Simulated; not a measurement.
## Pd(111) / 1 layer Ir(111) / Pd(111): conductance against the functional

Wanted: the least effort in the functional that serves for the transmission of Pd(111) / 1 layer Ir(111) / Pd(111).

Method: plane-wave DFT, LDA, PAW files; ballistic transport by layer matching (Landauer), zero bias, in the first sound run; inputs show where later runs differ.

### 1. The starting structure

The cell holds 9 atoms: 8 Pd and 1 Ir. Cell: a = 2.751 Å, b = 2.751 Å, c = 20.126 Å, α = 90.0°, β = 90.0°, γ = 120.0°. It derives from Pd and Ir. Regions: lead, 8 atoms (8 Pd); films, 1 atom (1 Ir). The structure is stacked along c, and the current runs across the ab planes.

### 2. Rung 1

This rung of a ladder sets the functional to lda, with a cutoff of 420 eV. Energies from -0.27 to 0.27 eV in steps of 0.036 eV cover the slope of the Fermi function at 300 K, so the program can form a conductance.

The input, input.yaml:

```yaml
crystal:
  lattice:
    - [2.7505039575, 0.0, 0.0]
    - [-1.3752519787, 2.3820063004, 0.0]
    - [0.0, 0.0, 20.1258245309]
  atoms:
    - { symbol: Pd, position: [0.0, 0.0, 0.0557934179] }
    - { symbol: Pd, position: [0.3333333333, 0.6666666667, 0.1673802537] }
    - { symbol: Pd, position: [0.6666666667, 0.3333333333, 0.2789670895] }
    - { symbol: Pd, position: [0.0, 0.0, 0.3905539253] }
    - { symbol: Ir, position: [0.3333333333, 0.6666666667, 0.5] }
    - { symbol: Pd, position: [0.6666666667, 0.3333333333, 0.6094460747] }
    - { symbol: Pd, position: [0.0, 0.0, 0.7210329105] }
    - { symbol: Pd, position: [0.3333333333, 0.6666666667, 0.8326197463] }
    - { symbol: Pd, position: [0.6666666667, 0.3333333333, 0.9442065821] }
kpoints:
  mp_grid: { grid: [13, 13, 2] }
hamiltonian:
  xc: lda
scf:
  occupations: { method: fermi_dirac, width: 0.1 }
output:
  transmission:
    leads: [[0, 1]]
    kmesh: [20, 20]
    e_range: [-0.27, 0.27]
    de: 0.036
```

On the command line:

```console
$ dft run input.yaml --threads 4 --pin off --max-ram 8192MiB --backend cpu --events-out ev --progress --plain --runs-dir out
```

Numbers of over 12 decimals in the logs are rounded to 6 here.

Output:

```text
Engine: dft, x86_64-unknown-linux-gnu
Pseudopotentials: kind: paw
Pseudopotential: Pd, paw, valence charge 18, recommended cutoff 420 eV (normal), Pd.paw
Pseudopotential: Ir, paw, valence charge 17, recommended cutoff 420 eV (normal), Ir.paw
Functional definition: SPW92
  exchange = slater_x
  correlation = pw_c
Crystal: 9 atoms, lattice volume = 131.859 Å³
Basis set: ecut = 420 eV, 2605 PW (Γ)
Bands: 97, of which v1, the nominal top of the filled ones, is band 81 counted from 1 (80 counted from 0)
Symmetry: 12 space group operations
Space group: P-3m1 (ITA 164), of the structure as read, at distance tolerance 5.1e-5 Å
k-points: 42 of 338
Non-local potential: Pd, projectors of the file, l = 0: 2, l = 1: 2, l = 2: 2, l = 3: 1
Non-local potential: Ir, projectors of the file, l = 0: 3, l = 1: 2, l = 2: 2, l = 3: 1
PAW form: soft (Blöchl's): semilocal exchange-correlation on the pseudo side does not see the compensation charge
PAW frozen core: Pd, regenerated for the run's functional, and the local potential with it (the file was generated under x = pbe(κ = 0.804, μ = 0.219515), c = pbe(β = 0.066725))
PAW frozen core: Ir, regenerated for the run's functional, and the local potential with it (the file was generated under x = pbe(κ = 0.804, μ = 0.219515), c = pbe(β = 0.066725))
PAW one-centre angular grid: Pd, 590 points (default); XC on 64 Gauss nodes
PAW one-centre angular grid: Ir, 590 points (default); XC on 64 Gauss nodes
Initial density: superposition of atomic densities (neutral atoms: chi_scale 0, normalization atom), corrected by the library's trained network
Initial wavefunctions: pseudopotential atomic-orbital guess
Functional: x = slater, c = lda
SCF iter   1: F=—  HF=-66420.145745 eV  |F-HF|=—  |Δ(HF+E_count)|=         —  Δρ=2.41e-2  dr2=1.19e1  ethr=1.77e-3  ⟨swp⟩=5.6  Hψ=14432  notcnv=0  defer=101
preconditioner: auto → Kerker (q_TF=auto, 2.821 Å⁻¹)  [metal: Δε(μ)=0.005 eV  Ē_g=8.662 eV  σ=0.100 eV  W_gap=0.01  n_scr=60 (ndim 8)  ℏωp=30.5 eV  f_vac=0.000  D(μ)=16.41/eV (n_scr^D=234)]
SCF iter   2: F=—  HF=-66420.066058 eV  |F-HF|=—  |Δ(HF+E_count)|=   7.97e-2  Δρ=1.03e-2  dr2=3.41e0  ethr=1.77e-3  ⟨swp⟩=1.0  Hψ=4706  notcnv=0  defer=100
SCF iter   3: F=—  HF=-66420.041073 eV  |F-HF|=—  |Δ(HF+E_count)|=   2.50e-2  Δρ=2.29e-3  dr2=3.75e-1  ethr=1.77e-3  ⟨swp⟩=1.0  Hψ=3841  notcnv=0  defer=100
SCF iter   4: F=—  HF=-66420.037862 eV  |F-HF|=—  |Δ(HF+E_count)|=   3.21e-3  Δρ=7.20e-4  dr2=1.44e-2  ethr=2.33e-4  ⟨swp⟩=1.0  Hψ=3841  notcnv=0  defer=110
SCF iter   5: F=—  HF=-66420.037468 eV  |F-HF|=—  |Δ(HF+E_count)|=   3.93e-4  Δρ=2.30e-4  dr2=1.51e-3  ethr=8.93e-6  ⟨swp⟩=1.0  Hψ=3841  notcnv=0  defer=110
SCF iter   6: F=—  HF=-66420.037453 eV  |F-HF|=—  |Δ(HF+E_count)|=   1.53e-5  Δρ=7.09e-5  dr2=2.14e-5  ethr=9.36e-7  ⟨swp⟩=1.0  Hψ=3841  notcnv=0  defer=110
SCF iter   7: F=—  HF=-66420.037429 eV  |F-HF|=—  |Δ(HF+E_count)|=   2.43e-5  Δρ=2.31e-5  dr2=4.33e-6  ethr=1.33e-8  ⟨swp⟩=1.3  Hψ=4246  notcnv=0  defer=125
SCF iter   8: F=—  HF=-66420.037428 eV  |F-HF|=—  |Δ(HF+E_count)|=   1.95e-7  Δρ=5.43e-6  dr2=1.43e-7  ethr=2.69e-9  ⟨swp⟩=1.0  Hψ=3841  notcnv=0  defer=125
SCF iter   9: F=-66420.037428 eV  HF=-66420.037428 eV  |F-HF|=8.18e-8  |Δ(HF+E_count)|=   1.66e-8  Δρ=2.28e-6  dr2=8.30e-8  ethr=6.21e-11  ⟨swp⟩=7.5  Hψ=10581  notcnv=0
SCF 1 converged in 9 iterations: F = -66420.037428 eV  dr2 = 8.30e-8
  greatest PAW one-centre occupation: 1.000 electrons in one spin orbital (limit 2), on the Ir atom at site 4 (counted from 0), in its partial waves of l = 0
transmission: 142 of 1408 steps passed
transmission: 282 of 1408 steps passed
[...]
transmission: 1408 of 1408 steps passed
SCF converged after 9 iterations
Free energy (F): -66420.037428 eV
Harris-Foulkes:  -66420.037428 eV  (|F-HF|=8.18e-8)
Internal energy: -66419.540644 eV  (E = F + TS)
E sigma→0 (E₀):  -66419.789036 eV
Entropy (-TS):   -0.496784 eV (-55.198 meV/atom)
Fermi energy:    20.218430 eV
--- Per-component energies (eV) ---
  E_band       = -1216.916241
  E_kinetic    = 4728.728547
  E_local      = -15066.876231  (includes V_loc(G=0)·N_el)
  E_nonlocal   = 1862.384207
  E_hartree    = 6070.173257
  E_xc         = -1607.694833
  E_vxc        = -1990.324977  (∫ρ·V_xc dr)
  E_paw        = -37934.240455  (= ΣΔE_a)
  E_vpaw       = -2891.175138  (= ΣTr[D̂ρ^β])
  E_aug_tail   = 0.001768  (compensation charges beyond the density's cutoff)
  E_ewald      = -24477.874376
  E_core_change = 5.857472  (= ΣΔE_core)
  E_smearing   = -0.496784  (= −TS)
  E_closure    = 0.000000  (closes the sum)
  Σ components = -66420.037428   (vs F -66420.037428, Δ=0.00e0)
--- Band table (eV; the first three rows and the last of 42) ---
  k-point 0: bands = [... 77 lower, 18.9297, 19.0273, 19.0273, 19.4459, 19.4459, 19.6919, 19.6919, 20.0733, ... 12 higher]
  k-point 1: bands = [... 77 lower, 19.1092, 19.1092, 19.2745, 19.3223, 19.3223, 19.3942, 19.8038, 19.8038, ... 12 higher]
  k-point 2: bands = [... 77 lower, 19.0033, 19.0629, 19.1500, 19.1657, 19.3511, 19.3916, 19.8004, 19.8673, ... 12 higher]
  k-point 41: bands = [... 77 lower, 19.9894, 20.0137, 20.1593, 20.5527, 24.7616, 24.9366, 25.4889, 25.5358, ... 12 higher]
--- Transmission ---
  basis      : 55 plane waves across, 32 finite elements along
  points     : 44, standing for a mesh of 20 x 20
  filling    : by the input's occupations and mesh, since the crystals that have channels conduct as metals do. If one of these is a semiconductor, that mesh has misplaced its level
  energies   : 16 from -0.270000 to 0.270000 eV about the Fermi level, 0.036000 eV apart; the leads are filled to 0.000000 eV, and channels, transmission and decay are at 0.018000 eV
  crystal 0  : Pd1, at the sites [0, 1], period 2.2458 Å, over 17.97 Å; its Hamiltonian steps by up to 1.8 meV
    offset         : up to 0.0000 Å between an atom of the period and one for which it stands
    filled         : 40.3 meV over the level at which it is neutral
    channels       : 1.307500e0 a spin
    conductance    : 1.6246e15 S/m² at 300 K; may be off by some 0.0 % by where its bands' edges are placed, 5.3 % from the k-mesh, 13.1 % from the distance to neutral
    slowest decay  : 0.1713 /Å at (0.3500, 0.3000)
  junction   : crystal 0 to crystal 0, 0.70 to 18.58 Å
    transmission   : 7.165349e-1 a spin
    conductance    : 9.1605e14 S/m² at 300 K (9.1212e14 on every other point, 9.1037e14 on every other energy)
    error estimate : 0.6 % from the energy spacing and 1.6 % from band edges of the leads and from resonances (wavevectors taken as independent; lower de), 5.9 % from the k-mesh, 2.2 % from the steps of its leads' Hamiltonians or their offsets (lay more layers), 12.5 % from the distance to neutral
    resistance     : 4.7626e-4 Ω µm² beyond half of each lead's own
```

It took 33 s on 4 threads of Intel Xeon Platinum 8375C at 2.90GHz (Ice Lake), shared host; peak memory 0.81 GiB.

Numbers from this step:

```yaml
free_energy: -66420.0374 eV
energy_at_zero_smearing: -66419.7890 eV
fermi_energy: 20.22 eV
cell_area: 6.552 Å²
step_of_the_lead_s_potential: 1.8 meV
ballistic_conductance_of_the_lead: 1.62e15 S/m²
estimated_errors_of_the_lead_s_conductance: 0, 5.3, 13.1 % (band edges, k-mesh, distance from neutral)
lead_conductance_per_cell: 1.374 G₀
conductance_of_the_junction: 9.16e14 S/m²
junction_conductance_per_cell: 0.7746 G₀
estimated_errors_of_the_junction_s_conductance: 0.6, 1.6, 5.9, 2.2, 12.5 % (energy step, band edges, k-mesh, leads' steps, distance from neutral)
area_resistance_that_the_stack_adds_contact_term_taken_off_spin_by_spin: 0.4763 fΩ m²
```

Per spin. The transmission, zone mean by energy, zero at the Fermi level:

| energy (eV) | transmission, zone mean |
| --- | --- |
| -0.270 | 1.25 |
| -0.234 | 1.28 |
| -0.198 | 1.23 |
| -0.162 | 1.23 |
| -0.126 | 1.17 |
| -0.090 | 1.04 |
| -0.054 | 0.899 |
| -0.018 | 0.795 |
| 0.018 | 0.717 |
| 0.054 | 0.691 |
| 0.090 | 0.674 |
| 0.126 | 0.647 |
| 0.162 | 0.541 |
| 0.198 | 0.536 |
| 0.234 | 0.494 |
| 0.270 | 0.463 |

Per spin. Open channels, zone mean, lead against energy, zero at the Fermi level:

| energy (eV) | open channels, zone mean, lead |
| --- | --- |
| -0.270 | 1.95 |
| -0.234 | 2.00 |
| -0.198 | 2.16 |
| -0.162 | 2.22 |
| -0.126 | 2.06 |
| -0.090 | 1.8 |
| -0.054 | 1.67 |
| -0.018 | 1.41 |
| 0.018 | 1.31 |
| 0.054 | 1.13 |
| 0.090 | 0.932 |
| 0.126 | 0.887 |
| 0.162 | 0.873 |
| 0.198 | 0.873 |
| 0.234 | 0.647 |
| 0.270 | 0.497 |

Transmission over k1 and k2. At -0.0180 eV from the Fermi level (the log's summary may quote the solved energy on the other side of it).

Ten even steps from '0' (0.00) to '9' (1.42):
```
79265995629754666645
62733333337264440444
86387455478368640046
95378752578735960006
99347761167743996446
99355665256655399646
85352155445512535844
66345124434421543665
72377654322345677327
79788765426245678879
77237765432234567732
65663451244344215436
84485352155445512535
96469935566525665539
96446993477611677439
96000695378752578735
86400468638745547836
64440444627333333372
75466664579265995629
77689998677768999867
```
Columns: k1 (b1) from -0.5 to 0.45; rows upwards: k2 (b2) from -0.5 to 0.45.

The lead's potential steps by 1.8 meV from period to period, small in itself. The program estimates the junction's conductance to 5.9 % from the k-mesh, 12 % from the leads' distance from neutral and 2.2 % from their steps.

By hand: 1/G − 1/G_lead = 1/0.9161 − 1/1.625 = 0.476 fΩ m² with G in 10¹⁵ S/m².

### 3. Rung 2

This rung of a ladder sets the functional to pbesol, with a cutoff of 420 eV.

This step: plane-wave DFT, PBEsol, PAW files; ballistic transport by layer matching (Landauer), zero bias.

Changes to input.yaml since step 2:

```diff
@@ -18,3 +18,3 @@
 hamiltonian:
-  xc: lda
+  xc: pbesol
 scf:
```

Output:

```text
[...]
Crystal: 9 atoms, lattice volume = 131.859 Å³
Basis set: ecut = 420 eV, 2605 PW (Γ)
Bands: 97, of which v1, the nominal top of the filled ones, is band 81 counted from 1 (80 counted from 0)
Symmetry: 12 space group operations
[...]
k-points: 42 of 338
[...]
--- Transmission ---
  basis      : 55 plane waves across, 32 finite elements along
  points     : 44, standing for a mesh of 20 x 20
[...]
filled         : 40.9 meV over the level at which it is neutral
    channels       : 1.307500e0 a spin
[...]
slowest decay  : 0.1707 /Å at (0.3500, 0.3000)
  junction   : crystal 0 to crystal 0, 0.70 to 18.58 Å
    transmission   : 7.164806e-1 a spin
[...]
resistance     : 4.7698e-4 Ω µm² beyond half of each lead's own
[key lines of the parts left out:]
SCF converged after 9 iterations
Free energy (F): -67052.286722 eV
Fermi energy:    20.411623 eV
```

Wall time 29 s (4 threads); peak memory 0.82 GiB; 95 s of CPU time.

This step gave:

| Property | Result |
| --- | --- |
| free energy | -67052.2867 eV |
| energy at zero smearing | -67052.0389 eV |
| Fermi energy | 20.41 eV |
| estimated errors of the lead's conductance | 0, 5.2, 13.3 % (band edges, k-mesh, distance from neutral) |
| lead conductance per cell | 1.367 G₀ |
| conductance of the junction | 9.13e14 S/m² |
| junction conductance per cell | 0.7719 G₀ |
| estimated errors of the junction's conductance | 0.2, 0.1, 5.8, 3.7, 12.6 % (energy step, band edges, k-mesh, leads' steps, distance from neutral) |
| area resistance that the stack adds (contact term taken off, spin by spin) | 0.4770 fΩ m² |

The conductance of the junction is 9.1e14 S/m², 0.34 % under the 9.2e14 S/m² of the last finished run, within the error estimates, leads' steps apart, of 12 and 13 %.

### 4. Rung 3

This rung of a ladder sets the functional to pbe, with a cutoff of 420 eV.

This step: plane-wave DFT, PBE, PAW files; ballistic transport by layer matching (Landauer), zero bias.

Changes to input.yaml since step 3:

```diff
@@ -18,3 +18,3 @@
 hamiltonian:
-  xc: pbesol
+  xc: pbe
 scf:
```

Output:

```text
[...]
Crystal: 9 atoms, lattice volume = 131.859 Å³
Basis set: ecut = 420 eV, 2605 PW (Γ)
Bands: 97, of which v1, the nominal top of the filled ones, is band 81 counted from 1 (80 counted from 0)
Symmetry: 12 space group operations
[...]
k-points: 42 of 338
[...]
--- Transmission ---
  basis      : 55 plane waves across, 32 finite elements along
  points     : 44, standing for a mesh of 20 x 20
[...]
filled         : 41.1 meV over the level at which it is neutral
    channels       : 1.307500e0 a spin
[...]
slowest decay  : 0.1711 /Å at (0.3500, 0.3000)
  junction   : crystal 0 to crystal 0, 0.70 to 18.58 Å
    transmission   : 7.145367e-1 a spin
[...]
resistance     : 4.7910e-4 Ω µm² beyond half of each lead's own
[key lines of the parts left out:]
SCF converged after 9 iterations
Free energy (F): -67718.070191 eV
Fermi energy:    20.574882 eV
```

It took 25 s on 4 threads; peak memory 0.83 GiB.

This step gave:

```
free energy                                                                : -67718.0702 eV
energy at zero smearing                                                    : -67717.8247 eV
Fermi energy                                                               : 20.57 eV
step of the lead's potential                                               : 1.9 meV
ballistic conductance of the lead                                          : 1.59e15 S/m²
estimated errors of the lead's conductance                                 : 0, 5.1, 13.6 % (band edges, k-mesh, distance from neutral)
lead conductance per cell                                                  : 1.346 G₀
conductance of the junction                                                : 9.03e14 S/m²
junction conductance per cell                                              : 0.7635 G₀
estimated errors of the junction's conductance                             : 0.1, 2.3, 5.8, 2.6, 12.2 % (energy step, band edges, k-mesh, leads' steps, distance from neutral)
area resistance that the stack adds (contact term taken off, spin by spin) : 0.4791 fΩ m²
```

The conductance of the junction is 9.0e14 S/m², 1.1 % under the 9.1e14 S/m² of the last finished run, within the error estimates, leads' steps apart, of 13 and 12 %.

(Part 1 of 2 ends here.)

[Logs are printed without paths, hosts, clocks, repeated set-up lines and the standing remarks that a program may print on its own settings, such as how far it seeks lower states.]

[Hosts, paths, dates, database ids (printed as entryN), source tags and the programs' standing remarks are cut or masked in the printed files.]
